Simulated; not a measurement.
# Calculated records

```cif
data_znin2
_symmetry_space_group_name_H-M 'P6/mmm'
_symmetry_Int_Tables_number 191
_cell_length_a 5.1495
_cell_length_b 5.1495
_cell_length_c 2.9900
_cell_angle_alpha 90.000
_cell_angle_beta 90.000
_cell_angle_gamma 120.000
_cell_volume 68.67
loop_
_atom_site_label
_atom_site_type_symbol
_atom_site_symmetry_multiplicity
_atom_site_Wyckoff_symbol
_atom_site_fract_x
_atom_site_fract_y
_atom_site_fract_z
_atom_site_occupancy
Zn1 Zn 1 a 0.00000 0.00000 0.00000 1
In1 In 2 d 0.33333 0.66667 0.50000 1
_calc_subject 'ZnIn2 (built on the sites of a database entry of MgB2): phonons and vibrational spectra'
_calc_method 'DFT PBEsol, scalar-relativistic, plane waves, norm-conserving pseudopotentials'
_calc_program 'unnamed code'
_calc_settings_of_one_run 'cutoff 1142.88 eV, 12×12×16 k-mesh, 1×1×2 q-mesh, Methfessel-Paxton occupations, smearing width 0.2 eV'
_calc_cost '2 runs, 8.9 min in all on 8 threads of Arm Neoverse V2, shared host (the runs of this entry)'
_calc_notes 'The structure was built from a prototype and need not be the compound’s stable phase. The program’s warnings: eigensolver not converged, phonon interpolation lacks quadrupole term and vibrations at or below zero. The q mesh is too sparse to interpolate, so only the solved wavevectors are given. With no gap, or one that is small against the smearing, the frequencies hang on the k mesh and the smearing, most of all near Kohn anomalies. A phonon run warned that its eigensolver left some bands unconverged in a pass. The starting cell was built on a prototype and not taken from a measurement, so the phase need not exist. These are harmonic frequencies at zero temperature: anharmonic shifts, linewidths and thermal expansion are left out.'
_calc_space_group_within_0p01_a 'P6/mmm'
_calc_volume_per_atom '22.9 Å³'
_calc_electronic_character 'no gap on this mesh'
_calc_highest_optical_mode_at_the_zone_centre_no_lo_to_term '123 cm⁻¹'
_calc_lowest_optical_zone_centre_mode '-35.4 cm⁻¹'
_calc_lowest_mode_on_the_q_mesh_acoustic_modes_at_gamma_apart '-35.4 cm⁻¹'
_calc_imaginary_modes_on_the_1x1x2_q_mesh 'yes'
```

[Logs are printed without paths, hosts, clocks, repeated set-up lines and the standing remarks that a program may print on its own settings, such as how far it seeks lower states.]

[Hosts, paths, dates, database ids (printed as entryN), source tags and the programs' standing remarks are cut or masked in the printed files.]
